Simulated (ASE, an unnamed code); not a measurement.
# SiC(111) slab, H on both faces (450 atoms): from LDA to hybrid functionals

Aim: see how levels and forces of SiC(111) slab, H on both faces (450 atoms) change from semilocal to hybrid functionals, and at what cost.

Program: the unnamed code. Level of theory: Kohn-Sham DFT, PBE+D3(BJ), PAW (set soft_2), plane waves. Results are calculated unless marked as measured.

### Step 1. The structure

The cell holds 450 atoms: 200 Si, 200 C and 50 H. Cell: a = 15.415 Å, b = 15.415 Å, c = 30.820 Å, α = 90.0°, β = 90.0°, γ = 60.0°. It derives from SiC (zinc-blende). Zinc-blende SiC (a = 4.36 Å), (111) slab of 16 atomic planes, 5 x 5 surface cells, H on the broken bonds of both faces, 10 Å of vacuum; displaced by a Gaussian of 0.02 Å. Regions: slab, 400 atoms (200 Si and 200 C); hydrogen, 50 atoms (50 H). Vacuum lies along c.

Limits known from the start: Beside vacuum, support functions can miss their usual error bounds without a warning. The Brillouin zone is sampled at Γ only, in a cell whose shortest periodic width is 13 Å.

### Step 2. Plane-wave single point

The first run fixes the reference, at a cutoff of 420 eV.

The input, input.yaml:

```yaml
crystal:
  lattice:
    - [15.41493, 0.0, 0.0]
    - [7.70746, 13.34972, 0.0]
    - [0.0, 0.0, 30.82004]
  atoms:
    - { symbol: Si, position: [0.13199, 0.1322, 0.21789] }
    - { symbol: C, position: [0.20097, 0.0003, 0.19879] }
    - { symbol: Si, position: [0.06336, 0.06719, 0.29873] }
    - { symbol: C, position: [0.13215, 0.13496, 0.27963] }
    - { symbol: Si, position: [0.00252, 0.99987, 0.3815] }
    - { symbol: C, position: [0.06699, 0.06648, 0.36062] }
    - { symbol: Si, position: [0.13494, 0.13095, 0.46372] }
    - { symbol: C, position: [0.00082, 0.99835, 0.4426] }
    - { symbol: Si, position: [0.06639, 0.06769, 0.5451] }
    - { symbol: C, position: [0.13043, 0.13619, 0.52434] }
    - { symbol: Si, position: [0.00032, 0.00106, 0.62675] }
    - { symbol: C, position: [0.06701, 0.06642, 0.60556] }
    - { symbol: Si, position: [0.13369, 0.13269, 0.70834] }
    - { symbol: C, position: [0.19927, 0.99942, 0.68892] }
    - { symbol: Si, position: [0.06596, 0.06629, 0.79039] }
    - { symbol: C, position: [0.13324, 0.13477, 0.76983] }
    - { symbol: Si, position: [0.13306, 0.33398, 0.21811] }
    - { symbol: C, position: [0.20021, 0.2018, 0.19611] }
    - { symbol: Si, position: [0.0674, 0.26517, 0.29863] }
    - { symbol: C, position: [0.13163, 0.33276, 0.27954] }
    - { symbol: Si, position: [0.00068, 0.19917, 0.38075] }
    - { symbol: C, position: [0.06713, 0.26529, 0.36114] }
    - { symbol: Si, position: [0.13252, 0.33325, 0.46377] }
    - { symbol: C, position: [0.99877, 0.19907, 0.44213] }
    - { symbol: Si, position: [0.06623, 0.26673, 0.54477] }
    - { symbol: C, position: [0.13286, 0.3316, 0.52479] }
    - { symbol: Si, position: [0.00209, 0.20119, 0.62689] }
    - { symbol: C, position: [0.06963, 0.26594, 0.60665] }
    - { symbol: Si, position: [0.13618, 0.3311, 0.70761] }
    - { symbol: C, position: [0.19827, 0.19956, 0.68781] }
    - { symbol: Si, position: [0.06799, 0.2652, 0.78964] }
    - { symbol: C, position: [0.13381, 0.33084, 0.76904] }
    [... 412 atom lines left out ...]
    - { symbol: H, position: [0.99952, 0.40212, 0.16331] }
    - { symbol: H, position: [0.86706, 0.46761, 0.83719] }
    - { symbol: H, position: [0.0014, 0.59992, 0.16231] }
    - { symbol: H, position: [0.86755, 0.66604, 0.83817] }
    - { symbol: H, position: [0.99947, 0.79855, 0.1619] }
    - { symbol: H, position: [0.8661, 0.867, 0.83847] }
kpoints:
  mp_grid: { grid: [1, 1, 1] }
hamiltonian:
  xc: pbe
  dispersion: d3bj
scf:
  occupations: { method: fixed }
output:
  forces: true
  populations: true
  dos:
    method: { smearing: { sigma: 0.08 } }
    de: 0.1
    projected:
      site_lists:
        C: [C]
        H: [H]
        Si: [Si]
        hydrogen: [400, 401, 402, 403, 404, 405, 406, 407, 408, 409, 410, 411, 412, 413, 414, 415, 416, 417, 418, 419, 420, 421, 422, 423, 424, 425, 426, 427, 428, 429, 430, 431, 432, 433, 434, 435, 436, 437, 438, 439, 440, 441, 442, 443, 444, 445, 446, 447, 448, 449]
  eigenvalues: true
  write_density: true
  write_potential: true
  volumetric_format: npy
```

Run with:

```
dft run input.yaml --threads 32 --pin off --max-ram 143360MiB --backend cuda --events-out ev --progress --plain --runs-dir out
```

Numbers of over 12 decimals in the logs are rounded to 6 here.

Output:

```text
Engine: dft, aarch64-unknown-linux-gnu
Pseudopotentials: kind: paw
Pseudopotential: Si, paw, valence charge 4, recommended cutoff 420 eV (normal), Si.paw
Pseudopotential: C, paw, valence charge 4, recommended cutoff 420 eV (normal), C.paw
Pseudopotential: H, paw, valence charge 1, recommended cutoff 420 eV (normal), H.paw
[... 5 lines on functional and potentials left out ...]
device memory: the entry about to start is reckoned to put 22.0 GiB on a device that reports 182.5 GiB free
GPU FFT provider: cuFFT
GPU libraries: cuBLAS 13.8.1, cuFFT 12.4.0, cuSOLVER 12.3.2
GPU matrix products: emulated (plane waves: as basis.precision tells), large ones in fixed point in workspaces of 1.00 GiB
Crystal: 450 atoms, lattice volume = 6342.302 Å³
Basis set: ecut = 420 eV, 123919 PW (Γ), exchange–correlation on 216×216×432 points (8 copies of the dense FFT grid, shifted against one another)
Bands: 1275, of which v1, the nominal top of the filled ones, is band 825 counted from 1 (824 counted from 0)
Symmetry: 1 space group operations
Space group: P1 (ITA 1), of the structure as read, at distance tolerance 1.9e-4 Å
k-points: 1
[... 7 lines on functional and potentials left out ...]
Initial density: superposition of atomic densities (neutral atoms: chi_scale 0, normalization atom), corrected by the library's trained network
Initial wavefunctions: pseudopotential atomic-orbital guess
GPU buffer pool allocated for 2519424 grid points (all kernels)
GPU transforms: local potential and band sums: pruned to the plane-wave sphere, on 108×108×216
Functional: x = pbe(κ = 0.804, μ = 0.219515), c = pbe(β = 0.066725)
SCF iter   1: F=—  HF=-178329.629344 eV  |F-HF|=—  |Δ(HF+E_count)|=         —  Δρ=3.07e-3  dr2=4.50e0  ethr=1.77e-3  ⟨swp⟩=5.0  Hψ=5508  notcnv=0  defer=444
preconditioner: auto → Resta (q_TF=auto, 2.180 Å⁻¹)  ε∞=3.5  [insulator: Δε(μ)=1.593 eV  Ē_g=11.939 eV  n_scr=1112 (ndim 8)  ℏωp=18.9 eV  f_vac=0.278  ε∞_Penn≈3.5  vacuum switching on, ρ_ref=1.0e-2 e/Å³]
SCF iter   2: F=—  HF=-178328.940566 eV  |F-HF|=—  |Δ(HF+E_count)|=   6.89e-1  Δρ=1.10e-3  dr2=1.41e-1  ethr=2.73e-4  ⟨swp⟩=3.0  Hψ=1624  notcnv=0  defer=448
SCF iter   3: F=—  HF=-178328.935358 eV  |F-HF|=—  |Δ(HF+E_count)|=   5.21e-3  Δρ=5.69e-4  dr2=2.70e-2  ethr=8.52e-6  ⟨swp⟩=3.0  Hψ=1660  notcnv=0  defer=448
SCF iter   4: F=—  HF=-178328.941263 eV  |F-HF|=—  |Δ(HF+E_count)|=   5.91e-3  Δρ=1.70e-4  dr2=4.88e-3  ethr=1.63e-6  ⟨swp⟩=2.0  Hψ=1402  notcnv=0  defer=448
SCF iter   5: F=—  HF=-178328.936118 eV  |F-HF|=—  |Δ(HF+E_count)|=   5.15e-3  Δρ=5.15e-5  dr2=2.43e-4  ethr=2.96e-7  ⟨swp⟩=2.0  Hψ=1641  notcnv=0  defer=444
SCF iter   6: F=—  HF=-178328.940538 eV  |F-HF|=—  |Δ(HF+E_count)|=   4.42e-3  Δρ=1.75e-5  dr2=3.13e-5  ethr=1.47e-8  ⟨swp⟩=2.0  Hψ=2100  notcnv=0  defer=444
SCF iter   7: F=—  HF=-178328.940700 eV  |F-HF|=—  |Δ(HF+E_count)|=   1.62e-4  Δρ=5.66e-6  dr2=2.11e-6  ethr=1.90e-9  ⟨swp⟩=2.0  Hψ=1656  notcnv=0  defer=444
SCF iter   8: F=—  HF=-178328.940700 eV  |F-HF|=—  |Δ(HF+E_count)|=   7.45e-7  Δρ=1.68e-6  dr2=2.54e-7  ethr=1.28e-10  ⟨swp⟩=2.0  Hψ=1549  notcnv=0  defer=444
SCF iter   9: F=-178328.940701 eV  HF=-178328.940701 eV  |F-HF|=1.41e-8  |Δ(HF+E_count)|=   5.47e-8  Δρ=5.21e-7  dr2=2.77e-8  ethr=6.06e-12  ⟨swp⟩=42.0  Hψ=16341  notcnv=0
SCF 1 converged in 9 iterations: F = -178328.940701 eV  dr2 = 2.77e-8
  greatest PAW one-centre occupation: 0.652 electrons in one spin orbital (limit 2), on the C atom at site 97 (counted from 0), in its partial waves of l = 0
WARN: The output density's exchange-correlation potential varies sharply where the density is thin. Do not read a vacuum level from v_tot or v_xc, or from such a field of the output density. On a cell that repeats whose density bears no net charge and no dipole along the vacuum's axis use v_es (v_loc + v_h of the components); [...]
SCF converged after 9 iterations
Free energy (F): -178328.940701 eV
Harris-Foulkes:  -178328.940701 eV  (|F-HF|=1.41e-8)
Internal energy: -178328.940701 eV  (E = F + TS)
E sigma→0 (E₀):  -178328.940701 eV
Fermi energy:    4.875849 eV
--- Per-component energies (eV) ---
  E_band       = -2089.803906
  E_kinetic    = 27814.183595
  E_local      = -680431.704997  (includes V_loc(G=0)·N_el)
  E_nonlocal   = 10465.222330
  E_hartree    = 332183.443523
  E_xc         = -21527.740637
  E_vxc        = -22420.253564  (∫ρ·V_xc dr)
  E_paw        = -122452.208481  (= ΣΔE_a)
  E_vpaw       = -1884.135839  (= ΣTr[D̂ρ^β])
  E_aug_tail   = -0.062566  (compensation charges beyond the density's cutoff)
  E_ewald      = 275732.108356
  E_disp       = -112.181824  (pairwise vdW)
  E_smearing   = -0.000000  (= −TS)
  E_closure    = 0.000000  (closes the sum)
  Σ components = -178328.940701   (vs F -178328.940701, Δ=0.00e0)
--- Forces (eV/Å), atoms counted from 1 ---
[... 450 lines of forces left out ...]
  max |Σ_I F_I| component: 1.20e-4 eV/Å
--- Band table (eV) ---
[... left out ...]
--- Löwdin populations: 450 sites ---
  site symbol       q [e]
[... 450 lines, one an atom, left out ...]
  spilling = 0.010088 (of n_electrons = 1650.000000)
```

The job ended after 6.5 s (1 × NVIDIA GB200 with 32 threads of Arm Neoverse V2, shared host; peak memory 2.9 GiB).

That memory is the host's; the program planned up to 22 GiB on the GPU. Forces of this run were stored rounded, and per-atom blocks of the log weren't kept.

The program notes that the exchange-correlation potential is rough where the density is thin.

Numbers from this run:

* free energy: -178328.9407 eV
* free energy per atom: -396.2865 eV/atom
* SCF cycles: 9
* r.m.s. force component: 0.6284 eV/Å
* longest force: 4.022 eV/Å
* Fermi energy: 4.876 eV
* gap (highest filled to lowest empty level): 1.519 eV
* spilling of the projection: 0.01009

The r.m.s. force component of 0.63 eV/Å sets the scale for the differences below.

### Step 3. Functional HSE06+D3(BJ)

HSE06 mixes in a quarter of exact exchange at short range, which counters self-interaction, at a higher cost. Besides, the parameters of the dispersion term change with the functional.

This step: Kohn-Sham DFT, HSE06+D3(BJ), PAW (set soft_2), plane waves (unnamed code).

input.yaml: that of step 2 with these lines changed.

```diff
@@ -10,3 +10,3 @@
 hamiltonian:
-  xc: pbe
+  xc: hse06
   dispersion: d3bj
@@ -27,4 +27 @@
   eigenvalues: true
-  write_density: true
-  write_potential: true
-  volumetric_format: npy
```

Output:

```text
[...]
davidson cushion auto → on  (no smearing: the cushion is to keep the highest requested band from converging to the state above it; pin scf.eigensolver.cushion to override)
[...]
Crystal: 450 atoms, lattice volume = 6342.302 Å³
Basis set: ecut = 420 eV, 123919 PW (Γ), exchange–correlation on 216×216×432 points (8 copies of the dense FFT grid, shifted against one another)
Bands: 1275, of which v1, the nominal top of the filled ones, is band 825 counted from 1 (824 counted from 0)
Symmetry: 1 space group operations
[...]
k-points: 1
[...]
SCF iter   1: F=—  HF=-178335.956193 eV  |F-HF|=—  |Δ(HF+E_count)|=         —  Δρ=3.06e-3  dr2=4.18e0  ethr=1.77e-3  ⟨swp⟩=11.0  Hψ=9408  notcnv=0  reapply=1
[...]
SCF iter   2: F=—  HF=-178337.552059 eV  |F-HF|=—  |Δ(HF+E_count)|=    1.60e0  Δρ=3.90e-3  dr2=1.37e1  ethr=2.53e-4  ⟨swp⟩=8.0  Hψ=4260  notcnv=0  recentre
[...]
SCF iter   8: F=-178335.347338 eV  HF=-178335.347326 eV  |F-HF|=1.14e-5  |Δ(HF+E_count)|=   7.80e-5  Δρ=2.35e-5  dr2=3.64e-5  ethr=3.05e-8  ⟨swp⟩=8.0  Hψ=4280  notcnv=0
SCF 1 stopped early in 8 iterations: F = -178335.347338 eV  dr2 = 3.64e-5
[...]
Exchange kernel: α = 0.2500, screened, ω = 0.2079 Å⁻¹, Wigner–Seitz truncation, v(0) = 1032.5768 eV·Å³, q-mesh 1×1×1, nearest image of the exchange supercell L = 15.41 Å, pair-density grid 72×72×144, without the augmentation charges, whose exchange is taken in its separable form (sized by the pseudopotential files, [...]
Frozen-core exchange: fock
SCF iter   1: F=—  HF=-178464.091584 eV  |F-HF|=—  |Δ(HF+E_count)|=         —  Δρ=4.60e-3  dr2=8.00e-1  ethr=2.20e-8  ⟨swp⟩=16.0  Hψ=13287  notcnv=0  reapply=2
[...]
SCF iter   2: F=—  HF=-178463.793517 eV  |F-HF|=—  |Δ(HF+E_count)|=   2.98e-1  Δρ=2.11e-3  dr2=1.84e-1  ethr=2.20e-8  ⟨swp⟩=9.0  Hψ=7273  notcnv=0
[...]
SCF iter   8: F=-178464.227229 eV  HF=-178464.227243 eV  |F-HF|=1.42e-5  |Δ(HF+E_count)|=   1.06e-4  Δρ=1.49e-5  dr2=4.82e-5  ethr=2.13e-8  ⟨swp⟩=6.0  Hψ=3625  notcnv=0
SCF 2 stopped early in 8 iterations: F = -178464.227229 eV  dr2 = 4.82e-5
  Residual-converged pass: ⟨swp⟩=4.0  Hψ=3833  notcnv=0  max |occ|·‖R‖ = 4.4e-6 eV (tolerance 6.7e-6 eV)  dr2=4.76e-5  dr2_onsite=1.58e-7  max |Δocc| = 0.0e0
[...]
hybrid outer 1: dexx = +5.373e-1 eV, tail = 1.79e-4 eV
[...]
Frozen-core exchange: fock
SCF iter   1: F=—  HF=-178464.224040 eV  |F-HF|=—  |Δ(HF+E_count)|=         —  Δρ=1.24e-5  dr2=4.00e-5  ethr=5.43e-8  ⟨swp⟩=8.0  Hψ=3600  notcnv=0
[...]
SCF iter   2: F=—  HF=-178464.224034 eV  |F-HF|=—  |Δ(HF+E_count)|=   6.84e-6  Δρ=3.61e-6  dr2=3.30e-6  ethr=2.32e-9  ⟨swp⟩=6.0  Hψ=3680  notcnv=0
[...]
SCF iter   5: F=-178464.224035 eV  HF=-178464.224035 eV  |F-HF|=2.84e-8  |Δ(HF+E_count)|=   1.07e-8  Δρ=6.63e-7  dr2=6.05e-8  ethr=5.53e-12  ⟨swp⟩=8.0  Hψ=4143  notcnv=0
SCF 3 converged in 5 iterations: F = -178464.224035 eV  dr2 = 6.05e-8
[...]
hybrid outer 2: dexx = +2.077e-6 eV, tail = 1.27e-7 eV, Δε = 1.21e-3 eV (about 4.39e-5 eV left of the loop's levels), ΔF = 4.22e-3 eV/Å (tail 5.44e-4)
the search or the solves at the SCF's close seem to have found levels that the self-consistency loop had missed (the run counts 1). By its estimate they hold under 1e-12 electrons; where the run keeps them, the occupations were computed again with them
hybrid SCF converged: 2 outer / 13 inner (+8 warm-up), last move |dexx| = 2.08e-6 eV, tail = 1.27e-7 eV
Stability not checked: this state was not tested for a lower state beside it, because the functional holds exact exchange (a hybrid, or Hartree-Fock), whose exchange loop this test does not read (fock_operator; see scf.lower_state_search)
Free energy (F): -178464.224035 eV
Frozen-core exchange: fock
[...]
Internal energy: -178464.224035 eV  (E = F + TS)
E sigma→0 (E₀):  -178464.224035 eV
Fermi energy:    4.256062 eV
[...]
Σ components = -178464.224035   (vs F -178464.224035, Δ=2.91e-11)
--- Forces (eV/Å), atoms counted from 1 ---
[... 450 lines of forces left out ...]
  max |Σ_I F_I| component: 1.40e-3 eV/Å
--- Band table (eV) ---
[... left out ...]
--- Löwdin populations: 450 sites ---
  site symbol       q [e]
[... 450 lines, one an atom, left out ...]
  spilling = 0.010589 (of n_electrons = 1650.000000)
```

Wall time 67 s (1 × NVIDIA GB200 with 32 threads); peak memory 10 GiB.

That memory is the host's.

Forces differ from the reference by 46 meV/Å r.m.s., 7.3 % of their size; the gap by +0.92 eV. It took 67 s and 21 cycles; the reference's time can't be set against it, since the two runs asked for unlike analyses.

The run gave:

```
free energy                                      : -178464.2240 eV
free energy per atom                             : -396.5872 eV/atom
SCF cycles                                       : 21
r.m.s. force component                           : 0.6487 eV/Å
longest force                                    : 4.114 eV/Å
Fermi energy                                     : 4.256 eV
gap (highest filled to lowest empty level) : 2.436 eV
spilling of the projection                       : 0.01059
```

Length of the force by element:

| element | coordination | atoms | mean length of the force (eV/Å) | spread | least | most |
| --- | --- | --- | --- | --- | --- | --- |
| C | all | 200 | 1.09 | 0.559 | 0.236 | 4.11 |
| H | all | 50 | 0.541 | 0.562 | 0.0615 | 2.67 |
| Si | all | 200 | 0.995 | 0.438 | 0.198 | 2.51 |

Löwdin charges by element (they lack the spilled electrons, 0.039 e an atom on average):

| element | coordination | atoms | mean charge (e) | spread | least | most |
| --- | --- | --- | --- | --- | --- | --- |
| C | all | 200 | -0.999 | 0.0202 | -1.03 | -0.933 |
| H | all | 50 | 0.0536 | 0.154 | -0.113 | 0.224 |
| Si | all | 200 | 1.07 | 0.0467 | 0.933 | 1.15 |

By region:

| region | atoms | mean length of the force (eV/Å) |
| --- | --- | --- |
| slab | 400 | 1.04 |
| hydrogen | 50 | 0.541 |

Density of states as counts of states in windows of 1 eV (from the Fermi level), total and some projections:

| from (eV) | to (eV) | total | C p | Si p | Si s | C s |
| --- | --- | --- | --- | --- | --- | --- |
| -14 | -13 | 87.2 | 5.1 | 23.8 | 15.9 | 39.9 |
| -13 | -12 | 124.1 | 4.9 | 37.7 | 13.3 | 64.3 |
| -12 | -11 | 31.8 | 0.5 | 11.1 | 1.0 | 18.3 |
| -11 | -10 | 0.0 | 0.0 | 0.0 | 0.0 | 0.0 |
| -10 | -9 | 16.8 | 8.0 | 4.3 | 3.7 | 0.4 |
| -9 | -8 | 140.1 | 67.7 | 24.1 | 37.8 | 6.0 |
| -8 | -7 | 112.9 | 54.6 | 16.0 | 27.0 | 10.6 |
| -7 | -6 | 71.3 | 34.6 | 15.3 | 8.2 | 9.2 |
| -6 | -5 | 136.1 | 73.8 | 42.0 | 8.1 | 6.0 |
| -5 | -4 | 155.5 | 87.0 | 46.0 | 7.8 | 5.3 |
| -4 | -3 | 211.1 | 129.3 | 60.4 | 7.4 | 5.6 |
| -3 | -2 | 209.6 | 140.0 | 52.3 | 3.7 | 3.5 |
| -2 | -1 | 137.9 | 104.6 | 27.2 | 0.5 | 0.6 |
| -1 | 0 | 57.1 | 47.5 | 7.2 | 0.1 | 0.2 |
| 0 | 1 | 1.5 | 1.3 | 0.1 | 0.0 | 0.0 |
| 1 | 2 | 0.0 | 0.0 | 0.0 | 0.0 | 0.0 |
| 2 | 3 | 18.9 | 0.7 | 9.6 | 0.4 | 5.0 |
| 3 | 4 | 29.1 | 3.0 | 13.4 | 1.2 | 5.8 |
| 4 | 5 | 51.3 | 7.2 | 22.1 | 2.3 | 7.0 |

The curve was stored every 0.100 eV, coarse against its broadening of 0.08 eV, so these counts are rough.

With fixed occupations the program's Fermi level is the highest filled level; weight inside the gap is the broadening of levels at its edges.

Between -18 and -14 eV lie 157 more states.

Not all projections were asked for or kept, so they needn't add up to the total.

The levels nearest the highest filled one (over half full), pooled over k-points and spins:

| level less the highest filled one (eV) | occupation |
| --- | --- |
| -0.482 | 2 |
| -0.451 | 2 |
| -0.351 | 2 |
| -0.321 | 2 |
| -0.0436 | 2 |
| 0 | 2 |
| 2.44 | 0 |
| 2.45 | 0 |
| 2.47 | 0 |
| 2.49 | 0 |
| 2.50 | 0 |
| 2.51 | 0 |

### Step 4. Functional r2SCAN+D3(BJ) (500 eV)

The meta-GGA r2SCAN uses the kinetic energy density as well as the density and its gradient. Besides, the parameters of the dispersion term change with the functional and the cutoff goes from 420 to 500 eV.

This step: Kohn-Sham DFT, r2SCAN+D3(BJ), PAW (set soft_2), plane waves (unnamed code).

input.yaml: that of step 3 with these lines changed.

```diff
@@ -10,3 +10,3 @@
 hamiltonian:
-  xc: hse06
+  xc: r2scan
   dispersion: d3bj
```

Output:

```text
Warning: the engine holds no damping parameters fitted to this dispersion correction and functional, so the run takes those fitted to r2scan beside the three-body term, which d3bj leaves out (hamiltonian.dispersion, under Limitations)
[...]
GPU FFT provider: cuFFT
GPU libraries: cuBLAS 13.8.1, cuFFT 12.4.0, cuSOLVER 12.3.2
[...]
Crystal: 450 atoms, lattice volume = 6342.302 Å³
Basis set: ecut = 500 eV, 161105 PW (Γ), exchange–correlation on 480×480×900 points (64 copies of the dense FFT grid, shifted against one another)
Bands: 1275, of which v1, the nominal top of the filled ones, is band 825 counted from 1 (824 counted from 0)
Symmetry: 1 space group operations
[...]
k-points: 1
[...]
GPU buffer pool allocated for 3240000 grid points (all kernels)
[...]
SCF iter   1: F=—  HF=-179098.698993 eV  |F-HF|=—  |Δ(HF+E_count)|=         —  Δρ=5.83e-3  dr2=6.24e0  dr2_τ=4.00e1  ethr=1.77e-3  ⟨swp⟩=5.0  Hψ=5515  notcnv=0  defer=444
[...]
SCF iter   8: F=—  HF=-179105.386274 eV  |F-HF|=—  |Δ(HF+E_count)|=   8.55e-6  Δρ=1.69e-6  dr2=3.37e-7  dr2_τ=2.16e-8  ethr=2.56e-10  ⟨swp⟩=3.0  Hψ=1660  notcnv=0  defer=444
SCF iter   9: F=-179105.386274 eV  HF=-179105.386274 eV  |F-HF|=1.79e-8  |Δ(HF+E_count)|=   3.05e-7  Δρ=6.61e-7  dr2=5.19e-8  dr2_τ=3.48e-9  ethr=6.06e-12  ⟨swp⟩=41.0  Hψ=12826  notcnv=0
SCF 1 converged in 9 iterations: F = -179105.386274 eV  dr2 = 5.19e-8
[...]
SCF converged after 9 iterations
Free energy (F): -179105.386274 eV
[...]
Internal energy: -179105.386274 eV  (E = F + TS)
E sigma→0 (E₀):  -179105.386274 eV
Fermi energy:    4.745549 eV
[...]
Σ components = -179105.386274   (vs F -179105.386274, Δ=0.00e0)
--- Forces (eV/Å), atoms counted from 1 ---
[... 450 lines of forces left out ...]
  max |Σ_I F_I| component: 8.16e-5 eV/Å
--- Band table (eV) ---
[... left out ...]
--- Löwdin populations: 450 sites ---
  site symbol       q [e]
[... 450 lines, one an atom, left out ...]
  spilling = 0.010723 (of n_electrons = 1650.000000)
```

Run time: 9.3 s. Hardware: 1 × NVIDIA GB200 with 32 threads; peak memory 3.5 GiB.

That memory is the host's; the program planned up to 28.2 GiB on the GPU.

Notices of the run: dispersion damping borrowed.

Forces differ from the reference by 46 meV/Å r.m.s., 7.3 % of their size; the gap by +0.34 eV. It took 9.3 s and 9 cycles; the reference's time can't be set against it, since the two runs asked for unlike analyses.

(Part 1 of 3 ends here.)

[Logs are printed without paths, hosts, clocks, repeated set-up lines and the standing remarks that a program may print on its own settings, such as how far it seeks lower states.]

[Hosts, paths, dates, database ids (printed as entryN), source tags and the programs' standing remarks are cut or masked in the printed files.]
